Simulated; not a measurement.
# Calculated records

```json
{"subject": "Is MgTa3N (Ta3MgN antiperovskite) a stable metal?", "lattice_ang": [[4.2938, 0.0, 0.0], [0.0, 4.2938, 0.0], [0.0, 0.0, 4.2938]], "atoms": [["Mg", 1.0, 0.0, 0.0], ["Ta", 0.5, 0.5, 1.0], ["Ta", 0.5, 0.0, 0.5], ["Ta", 1.0, 0.5, 0.5], ["N", 0.5, 0.5, 0.5]], "method": "DFT PBE, scalar-relativistic, plane waves, PAW", "program": "unnamed code", "settings_of_one_run": "cutoff 420 eV, 6×6×6 k-mesh, Methfessel-Paxton occupations, smearing width 0.2 eV, 2×2×2 q-mesh", "cost": "5 runs, 4.7 min in all on 4 threads of Arm Neoverse V1, shared host (the runs of this entry)", "notes": "The structure was built from a prototype and need not be the compound’s stable phase. The program’s warnings: vibrations at or below zero. No spin–orbit coupling, which matters for Ta. The structure is a hand-built model. The structure was built by hand as an ordered model, and its stability against other phases was not tested.", "results": {"phonon_run_of_the_rows_without_a_label_of_their_own": "PBE, q 2×2×2, k 6×6×6", "softest_mode_on_the_q_mesh": "-61.8 cm⁻¹ at q = (0.5, 0.5, 0)", "highest_frequency_solved_or_plainly_interpolated": "593 cm⁻¹"}}
```

[Logs are printed without paths, hosts, clocks, repeated set-up lines and the standing remarks that a program may print on its own settings, such as how far it seeks lower states.]

[Hosts, paths, dates, database ids (printed as entryN), source tags and the programs' standing remarks are cut or masked in the printed files.]
